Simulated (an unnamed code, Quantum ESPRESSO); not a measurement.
# 1T-CdCl2, 1 layer: the energy at a withheld member of a series

**Set-up.** Quantum ESPRESSO 7.5, PBE, GBRV ultrasoft. Cell and atoms are first relaxed; each strained cell is then held and the atoms relax in it. A periodic run with 15 Å of vacuum in the starting cell gives the vacuum levels, and bands follow along a path. The series steps biaxial strain. Energies count from the lowest.

| biaxial strain | energy (eV) |
| --- | --- |
| -4 % | 0.0651 |
| -3 % | 0.0382 |
| -2 % | 0.0186 |
| -1 % | 0.0059 |
| 0 % | 0.0000 |
| 1 % | 0.0004 |
| 2 % | 0.0069 |
| 4 % | 0.0368 |

One more run was made and is withheld. What is the energy at 3 %?

**Worked estimate.** The rows at 2 % and 4 % give a slope of (0.0368 − (0.0069))/(4 − (2)) = 0.01495, so a straight line gives 0.0219 eV. A parabola through these and the row at 1 % gives 0.0190 eV.

**The withheld run.** 0.0191 eV. The line misses by +0.0028 and the parabola by −0.0001 eV. The parabola does better.

**Limits.** Semilocal gaps are too small; the 1×1 cell can't ripple over many cells under compression as a free sheet would. No spin-orbit coupling.

Measured cost of this study's runs, whether or not they are used above (PBE, CdCl2, 3 atoms), all on 4 MPI ranks of Arm Neoverse V1, shared host:

| program | run | k-mesh | cutoff | runs | wall time |
| --- | --- | --- | --- | --- | --- |
| Quantum ESPRESSO's pw.x | relaxation of atoms | 12×12×1 | 50 Ry | 9 | 26 s to 2.3 min each |
| Quantum ESPRESSO's pw.x | SCF | 12×12×1 | 40 Ry | 9 | 13 to 17 s each |
| Quantum ESPRESSO's pp.x | post-processing | – | – | 9 | 0.97 to 1 s each |
| Quantum ESPRESSO's pw.x | bands at fixed density | – | 40 Ry | 9 | 19 to 22 s each |

Each time is that of one step. Some steps read the files of earlier runs, which need not all be listed here.
